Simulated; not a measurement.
## Ge2WN4 (MoSi2N4-type monolayer): the gap up the ladder of methods

Aim: the gap of Ge2WN4 (MoSi2N4-type monolayer) at several levels of theory on one structure, with the time that each takes.

Calculated with an electronic-structure code; density functionals, hybrids and G0W0, plane waves, PAW.

### Step 1. The structure

The cell holds 7 atoms: 1 W, 4 N and 2 Ge. Cell: a = 3.023 Å, b = 3.023 Å, c = 38.000 Å, α = 90.0°, β = 90.0°, γ = 120.0°. Vacuum lies along c.

The structure was relaxed with PBE. The runs that relaxed it are not among those shown. Spin-orbit coupling is left out unless a step names it. The Coulomb interaction is cut off across the vacuum.

### Step 2. PBE on the 9×9×1 mesh

The cheap functional maps the bands first; the places of the edges decide which points the dearer methods must see.

This step: DFT, PBE, plane waves, PAW; PAW set soft_1.

File input.yaml:

```yaml
crystal:
  lattice:
    - [3.0225679901, 0.0, 0.0]
    - [-1.511283995, 2.6176206641, 0.0]
    - [0.0, 0.0, 38.0]
  atoms:
    - { symbol: W, position: [0.0, 0.0, 0.5] }
    - { symbol: "N", position: [0.3333333333, 0.6666666667, 0.5320268673] }
    - { symbol: "N", position: [0.3333333333, 0.6666666667, 0.4679731327] }
    - { symbol: Ge, position: [0.3333333333, 0.6666666667, 0.5814330809] }
    - { symbol: Ge, position: [0.3333333333, 0.6666666667, 0.4185669191] }
    - { symbol: "N", position: [0.6666666667, 0.3333333333, 0.5976206751] }
    - { symbol: "N", position: [0.6666666667, 0.3333333333, 0.4023793249] }
  periodic: [true, true, false]
kpoints:
  mp_grid: { grid: [9, 9, 1] }
  band_path:
    path:
      - [0, 0, 0]
      - [0.5, 0, 0]
      - [0.3333333333333, 0.3333333333333, 0]
      - [0, 0, 0]
    npoints: 10
hamiltonian:
  xc: pbe
  pseudopotentials: { kind: paw, paw: { folder: soft_1 } }
scf:
  occupations: { method: fermi_dirac, width: 0.02 }
  n_extra_bands: 6
output:
  eigenvalues: true
  write_density: true
  write_potential: true
  elf: true
  volumetric_format: npy
```

Started as:

```sh
$ dft run input.yaml --threads 4 --pin off --max-ram 17510MiB --backend cpu --events-out ev --progress --plain --runs-dir out
```

Numbers of over 12 decimals in the logs are rounded to 6 here.

The log of the run:

```text
scf.n_extra_bands = 6 over 31 filled bands (N_el = 62.0): the run solves 37 bands
Engine: dft, aarch64-unknown-linux-gnu
Pseudopotentials: kind: paw
Pseudopotential: W, paw, valence charge 14, recommended cutoff 420 eV (normal), soft_1/W.paw
Pseudopotential: N, paw, valence charge 5, recommended cutoff 420 eV (normal), soft_1/N.paw
Pseudopotential: Ge, paw, valence charge 14, recommended cutoff 420 eV (normal), soft_1/Ge.paw
Functional definition: PBE
  parameter kappa = 0.804
  parameter beta = 0.066725
  exchange = pbe_x(kappa = kappa, mu = beta*pi^2/3)
  correlation = pbe_c(beta = beta)
Crystal: 7 atoms, lattice volume = 300.654 Å³
Basis set: ecut = 420 eV, 5767 PW (Γ)
Bands: 37, of which v1, the nominal top of the filled ones, is band 31 counted from 1 (30 counted from 0)
Symmetry: 12 space group operations
Space group: P-6m2 (ITA 187), of the structure as read, at distance tolerance 6.7e-5 Å
k-points: 12 of 81 (time reversal used)
Non-local potential: W, projectors of the file, l = 0: 3, l = 1: 2, l = 2: 2, l = 3: 1
Non-local potential: N, projectors of the file, l = 0: 2, l = 1: 2, l = 2: 1
Non-local potential: Ge, projectors of the file, l = 0: 2, l = 1: 2, l = 2: 3, l = 3: 1
PAW form: soft (Blöchl's): semilocal exchange-correlation on the pseudo side does not see the compensation charge
PAW one-centre angular grid: W, 590 points (default); XC on 64 Gauss nodes
PAW one-centre angular grid: N, 110 points (default); XC on 64 Gauss nodes
PAW one-centre angular grid: Ge, 590 points (default); XC on 64 Gauss nodes
Initial density: superposition of atomic densities (neutral atoms: chi_scale 0, normalization atom)
Initial wavefunctions: pseudopotential atomic-orbital guess
Functional: x = pbe(κ = 0.804, μ = 0.219515), c = pbe(β = 0.066725)
SCF iter   1: F=—  HF=-20520.327316 eV  |F-HF|=—  |Δ(HF+E_count)|=         —  Δρ=8.75e-2  dr2=2.60e1  ethr=3.10e-3  ⟨swp⟩=13.2  Hψ=3034  notcnv=0
preconditioner: auto → Resta (q_TF=auto, 2.097 Å⁻¹)  ε∞=1.8  [insulator: Δε(μ)=1.401 eV  Ē_g=17.723 eV  σ=0.020 eV  W_gap=1.00  n_scr=24 (ndim 8)  ℏωp=15.7 eV  f_vac=0.715  D(μ)=0.00/eV (n_scr^D=0)  ε∞_Penn≈1.8  vacuum switching on, ρ_ref=2.3e-2 e/Å³]
SCF iter   2: F=—  HF=-20514.704256 eV  |F-HF|=—  |Δ(HF+E_count)|=    5.62e0  Δρ=4.56e-2  dr2=7.64e0  ethr=3.10e-3  ⟨swp⟩=5.2  Hψ=1547  notcnv=0  defer=20
SCF iter   3: F=—  HF=-20513.474380 eV  |F-HF|=—  |Δ(HF+E_count)|=    1.23e0  Δρ=1.64e-2  dr2=8.83e-1  ethr=3.10e-3  ⟨swp⟩=4.8  Hψ=1087  notcnv=0  defer=14
SCF iter   4: F=—  HF=-20513.379512 eV  |F-HF|=—  |Δ(HF+E_count)|=   9.49e-2  Δρ=8.69e-3  dr2=1.22e-1  ethr=1.42e-3  ⟨swp⟩=4.1  Hψ=861  notcnv=0  defer=16
SCF iter   5: F=—  HF=-20513.392289 eV  |F-HF|=—  |Δ(HF+E_count)|=   1.28e-2  Δρ=3.82e-3  dr2=5.53e-2  ethr=1.97e-4  ⟨swp⟩=4.8  Hψ=1064  notcnv=0  defer=16
SCF iter   6: F=—  HF=-20513.382960 eV  |F-HF|=—  |Δ(HF+E_count)|=   9.33e-3  Δρ=6.79e-4  dr2=1.98e-3  ethr=8.93e-5  ⟨swp⟩=3.8  Hψ=857  notcnv=0  defer=16
SCF iter   7: F=—  HF=-20513.382995 eV  |F-HF|=—  |Δ(HF+E_count)|=   3.50e-5  Δρ=2.86e-4  dr2=1.93e-4  ethr=3.20e-6  ⟨swp⟩=3.6  Hψ=1131  notcnv=0  defer=16
SCF iter   8: F=—  HF=-20513.383049 eV  |F-HF|=—  |Δ(HF+E_count)|=   5.39e-5  Δρ=8.65e-5  dr2=2.12e-5  ethr=3.12e-7  ⟨swp⟩=3.6  Hψ=1060  notcnv=0  defer=16
SCF iter   9: F=—  HF=-20513.383196 eV  |F-HF|=—  |Δ(HF+E_count)|=   1.47e-4  Δρ=2.38e-5  dr2=1.43e-6  ethr=3.43e-8  ⟨swp⟩=3.2  Hψ=972  notcnv=0  defer=16
SCF iter  10: F=-20513.383197 eV  HF=-20513.383197 eV  |F-HF|=7.00e-8  |Δ(HF+E_count)|=   5.61e-7  Δρ=6.44e-6  dr2=5.74e-8  ethr=1.61e-10  ⟨swp⟩=16.4  Hψ=2851  notcnv=0
SCF 1 converged in 10 iterations: F = -20513.383197 eV  dr2 = 5.74e-8
[...]
NSCF: frozen V_eff on 31 k-points
WARN: The output density's exchange-correlation potential varies sharply where the density is thin. Do not read a vacuum level from v_tot or v_xc, or from such a field of the output density. On a cell that repeats whose density bears no net charge and no dipole along the vacuum's axis use v_es (v_loc + v_h of the components); under efield.dipole_correction with no amplitude use v_es + v_field, which holds any externa [...]
SCF converged after 10 iterations
Free energy (F): -20513.383197 eV
Harris-Foulkes:  -20513.383197 eV  (|F-HF|=7.00e-8)
Internal energy: -20513.383197 eV  (E = F + TS)
E sigma→0 (E₀):  -20513.383197 eV
Fermi energy:    -4.688146 eV
--- Per-component energies (eV) ---
  E_band       = -1481.922808
  E_kinetic    = 1119.064710
  E_local      = -289221.544165  (includes V_loc(G=0)·N_el)
  E_nonlocal   = 560.778888
  E_hartree    = 143781.590464
  E_xc         = -645.754562
  E_vxc        = -659.508696  (∫ρ·V_xc dr)
  E_paw        = -13126.964909  (= ΣΔE_a)
  E_vpaw       = -843.898549  (= ΣTr[D̂ρ^β])
  E_aug_tail   = 0.003567  (compensation charges beyond the density's cutoff)
  E_ewald      = 137019.442809
  E_smearing   = -0.000000  (= −TS)
  E_closure    = -0.000000  (closes the sum)
  Σ components = -20513.383197   (vs F -20513.383197, Δ=0.00e0)
--- Band table (eV; the first three rows and the last of 12) ---
  k-point 0: bands = [... 27 lower, -8.1559, -8.1559, -7.4632, -5.3545, -3.5086, -3.4714, -2.3756, -2.3756, ... 2 higher]
  k-point 1: bands = [... 27 lower, -8.4631, -8.3535, -7.3248, -5.3694, -3.5035, -3.0414, -2.4052, -2.0417, ... 2 higher]
  k-point 2: bands = [... 27 lower, -8.8237, -8.7904, -7.4805, -6.1324, -3.0821, -2.5689, -2.4359, -1.5864, ... 2 higher]
  k-point 11: bands = [... 27 lower, -8.5317, -8.0670, -7.9045, -5.8864, -4.0349, -1.7353, -0.8860, -0.3013, ... 2 higher]
```

Elapsed: 12 s, on 4 threads of Arm Neoverse V1, shared host; peak memory 0.69 GiB; 46 s of CPU time.

The column dr2 measures how far the density is from self-consistency, as an energy; F and HF (Harris–Foulkes) agree once it is small.

Numbers from this step:

* filled bands: 31
* gap: 1.261 eV
* valence top at: k = (0.033, 0.033, 0.000)
* conduction bottom at: K
* least direct gap: 1.764 eV
* cell height: 38 Å
* thickness between outer atoms: 7.419 Å
* ionisation potential (top face): 5.296 eV
* electron affinity (top face): 4.035 eV

The gap is indirect, with the least direct gap 0.50 eV higher.

### Step 3. PBE+SOC on the 9×9×1 mesh

Spin-orbit coupling can split or shift the edges; a non-collinear run measures by how much.

This step: DFT, PBE with spin-orbit coupling, plane waves, PAW; PAW set soft_1.

Edit input.yaml of step 2 so:

```diff
@@ -25,11 +25,10 @@
   xc: pbe
-  pseudopotentials: { kind: paw, paw: { folder: soft_1 } }
+  pseudopotentials: { kind: paw_fr, paw: { folder: soft_1 } }
 scf:
   occupations: { method: fermi_dirac, width: 0.02 }
-  n_extra_bands: 6
+  n_extra_bands: 12
+magnetization:
+  noncollinear: true
+  spin_orbit: true
 output:
   eigenvalues: true
-  write_density: true
-  write_potential: true
-  elf: true
-  volumetric_format: npy
```

The log of the run:

```text
[...]
non-collinear run that drives no moment, with spin-orbit: no starting moment large enough to seed its density (crystal.atoms[].spin), no starting occupations that ask for one, no magnetisation constraint and no magnetic field, so the semilocal B_xc is pinned to zero
Crystal: 7 atoms, lattice volume = 300.654 Å³
Basis set: ecut = 420 eV, 5767 PW (Γ)
Bands: 74, of which v1, the nominal top of the filled ones, is band 62 counted from 1 (61 counted from 0)
Symmetry: 12 space group operations + 12 with time reversal
[...]
k-points: 12 of 81 (time reversal used)
Projection manifold: j_resolved (fully-relativistic pseudo-atomic orbitals)
[...]
site 2: m = (+0.0000, +0.0000, +0.0000) μB, |m| = 0.0000 μB  (R = 0.77 Å)
  site 3: m = (+0.0000, +0.0000, +0.0000) μB, |m| = 0.0000 μB  (R = 0.76 Å)
  site 4: m = (+0.0000, +0.0000, +0.0000) μB, |m| = 0.0000 μB  (R = 0.76 Å)
  site 5: m = (+0.0000, +0.0000, +0.0000) μB, |m| = 0.0000 μB  (R = 0.76 Å)
  site 6: m = (+0.0000, +0.0000, +0.0000) μB, |m| = 0.0000 μB  (R = 0.76 Å)
Free energy (F): -20538.190091 eV
[...]
Internal energy: -20538.190091 eV  (E = F + TS)
E sigma→0 (E₀):  -20538.190091 eV
Fermi energy:    -4.694159 eV
[...]
--- Band table (eV; the first three rows and the last of 12) ---
  k-point 0: bands = [... 58 lower, -7.4650, -7.4650, -5.3554, -5.3554, -3.5097, -3.5097, -3.4883, -3.4883, ... 8 higher]
  k-point 1: bands = [... 58 lower, -7.3274, -7.3274, -5.3702, -5.3702, -3.5140, -3.5140, -3.0437, -3.0437, ... 8 higher]
  k-point 2: bands = [... 58 lower, -7.4818, -7.4818, -6.1245, -6.1245, -3.1297, -3.1297, -2.5670, -2.5670, ... 8 higher]
  k-point 11: bands = [... 58 lower, -7.9115, -7.8773, -6.1006, -5.6548, -4.0527, -4.0362, -1.9690, -1.5203, ... 8 higher]
[key lines of the parts left out:]
SCF converged after 10 iterations
Magnetization: |M| = 0.0000 μB,  M = (+0.0000, +0.0000, +0.0000) μB
```

It took 86 s on 4 threads; peak memory 2.1 GiB; 5.6 min of CPU time.

This step gave:

| Property | Result |
| --- | --- |
| filled bands | 62 |
| gap | 1.245 eV |
| valence top at | k = (0.033, 0.033, 0.000) |
| conduction bottom at | K |
| least direct gap | 1.602 eV |
| cell height | 38 Å |
| thickness between outer atoms | 7.419 Å |
| ionisation potential (top face) | 5.297 eV |
| electron affinity (top face) | 4.053 eV |

The gap stands −0.02 eV against PBE.

### Step 4. HSE06 on the 6×6×1 mesh

The screened hybrid is the usual rung above semilocal functionals: a quarter of exact exchange, cut off beyond a few ångström.

This step: DFT, HSE06, plane waves, PAW; PAW set soft_1.

Edit input.yaml of step 3 so:

```diff
@@ -15,20 +15,22 @@
 kpoints:
-  mp_grid: { grid: [9, 9, 1] }
+  mp_grid: { grid: [6, 6, 1] }
   band_path:
     path:
-      - [0, 0, 0]
-      - [0.5, 0, 0]
-      - [0.3333333333333, 0.3333333333333, 0]
-      - [0, 0, 0]
-    npoints: 10
+      - [0.0, 0.0, 0.0]
+      - [0.5, 0.0, 0.0]
+      - [0.3333333333, 0.3333333333, 0.0]
+      - [0.0333333333, 0.0333333333, 0.0]
+    npoints: 1
 hamiltonian:
-  xc: pbe
-  pseudopotentials: { kind: paw_fr, paw: { folder: soft_1 } }
+  xc: hse06
+  pseudopotentials: { kind: paw, paw: { folder: soft_1 } }
 scf:
-  occupations: { method: fermi_dirac, width: 0.02 }
-  n_extra_bands: 12
-magnetization:
-  noncollinear: true
-  spin_orbit: true
+  occupations: { method: fixed }
+  n_extra_bands: 6
+  convergence: { dr2_threshold: 1.0e-10 }
 output:
   eigenvalues: true
+  write_density: true
+  write_potential: true
+  elf: true
+  volumetric_format: npy
```

The log of the run:

```text
[...]
davidson cushion auto → on  (no smearing: the cushion is to keep the highest requested band from converging to the state above it; pin scf.eigensolver.cushion to override)
Crystal: 7 atoms, lattice volume = 300.654 Å³
Basis set: ecut = 420 eV, 5767 PW (Γ)
Bands: 37, of which v1, the nominal top of the filled ones, is band 31 counted from 1 (30 counted from 0)
Symmetry: 12 space group operations
[...]
k-points: 7 of 36 (time reversal used)
[...]
k-point 0: bands = [... 27 lower, -9.0116, -9.0116, -8.3331, -5.6785, -3.0714, -2.9729, -2.0388, -2.0388, ... 2 higher]
  k-point 1: bands = [... 27 lower, -9.6006, -9.4669, -8.2753, -6.2448, -2.9034, -2.2824, -2.1053, -1.2065, ... 2 higher]
  k-point 2: bands = [... 27 lower, -9.6452, -9.3091, -8.5317, -7.2347, -2.4017, -2.1814, -1.9916, -1.3780, ... 2 higher]
  k-point 6: bands = [... 27 lower, -9.5303, -9.1539, -8.9525, -6.3404, -4.0403, -1.2075, -0.2017, 0.2079, ... 2 higher]
  the weakly bound empty levels are not read free of the cell's end (exact_exchange)
[key lines of the parts left out:]
Free energy (F): -20515.649636 eV
Fermi energy:    -5.678467 eV
```

Wall time 1.7 min (4 threads); peak memory 4.2 GiB.

Numbers from this step:

```
gap                             : 1.638 eV
valence top at                  : Γ
conduction bottom at            : K
least direct gap                : 2.300 eV
ionisation potential (top face) : 5.678 eV
electron affinity (top face)    : 4.040 eV
```

The gap stands +0.38 eV against PBE.

### Step 5. PBE0 on the 6×6×1 mesh

PBE0 differs from HSE06 by long-range exchange, so the pair shows what that tail is worth.

This step: DFT, PBE0, plane waves, PAW; PAW set soft_1.

Edit input.yaml of step 4 so:

```diff
@@ -24,3 +24,3 @@
 hamiltonian:
-  xc: hse06
+  xc: pbe0
   pseudopotentials: { kind: paw, paw: { folder: soft_1 } }
@@ -29,3 +29,2 @@
   n_extra_bands: 6
-  convergence: { dr2_threshold: 1.0e-10 }
 output:
```

The log of the run:

```text
[...]
Crystal: 7 atoms, lattice volume = 300.654 Å³
Basis set: ecut = 420 eV, 5767 PW (Γ)
Bands: 37, of which v1, the nominal top of the filled ones, is band 31 counted from 1 (30 counted from 0)
Symmetry: 12 space group operations
[...]
k-points: 7 of 36 (time reversal used)
[...]
k-point 0: bands = [... 27 lower, -9.3926, -9.3926, -8.7233, -6.0108, -2.7334, -2.6244, -1.6783, -1.6783, ... 2 higher]
  k-point 1: bands = [... 27 lower, -9.9945, -9.8546, -8.6624, -6.6095, -2.5555, -1.9188, -1.7421, -0.8343, ... 2 higher]
  k-point 2: bands = [... 27 lower, -10.0540, -9.7050, -8.9248, -7.6220, -2.0357, -1.8165, -1.6249, -1.0081, ... 2 higher]
  k-point 6: bands = [... 27 lower, -9.9308, -9.5581, -9.3521, -6.6810, -3.7267, -0.8345, 0.1843, 0.5879, ... 2 higher]
  the weakly bound empty levels are not read free of the cell's end (exact_exchange)
[key lines of the parts left out:]
Free energy (F): -20513.430978 eV
Fermi energy:    -6.010754 eV
```

Run time: 1.8 min. Hardware: 4 threads; peak memory 4.2 GiB; 6.8 min of CPU time.

Numbers from this step:

```
gap                             : 2.284 eV
valence top at                  : Γ
conduction bottom at            : K
least direct gap                : 2.954 eV
ionisation potential (top face) : 6.011 eV
electron affinity (top face)    : 3.727 eV
```

The gap stands +1.02 eV against PBE.

(Part 1 of 2 ends here.)

[Paths, hosts, dates, memory and timing lines, banners, echoed tables and standing remarks are left out of the program output.]

[Logs are printed without paths, hosts, clocks, repeated set-up lines and the standing remarks that a program may print on its own settings, such as how far it seeks lower states.]

[Runs of the session that timed out or met a known fault of the program may be left out.]

[Cells called generated may have been cut or substituted from an entry of the Crystallography Open Database or the Materials Project.]

[Hosts, paths, dates, database ids (printed as entryN), source tags and the programs' standing remarks are cut or masked in the printed files.]
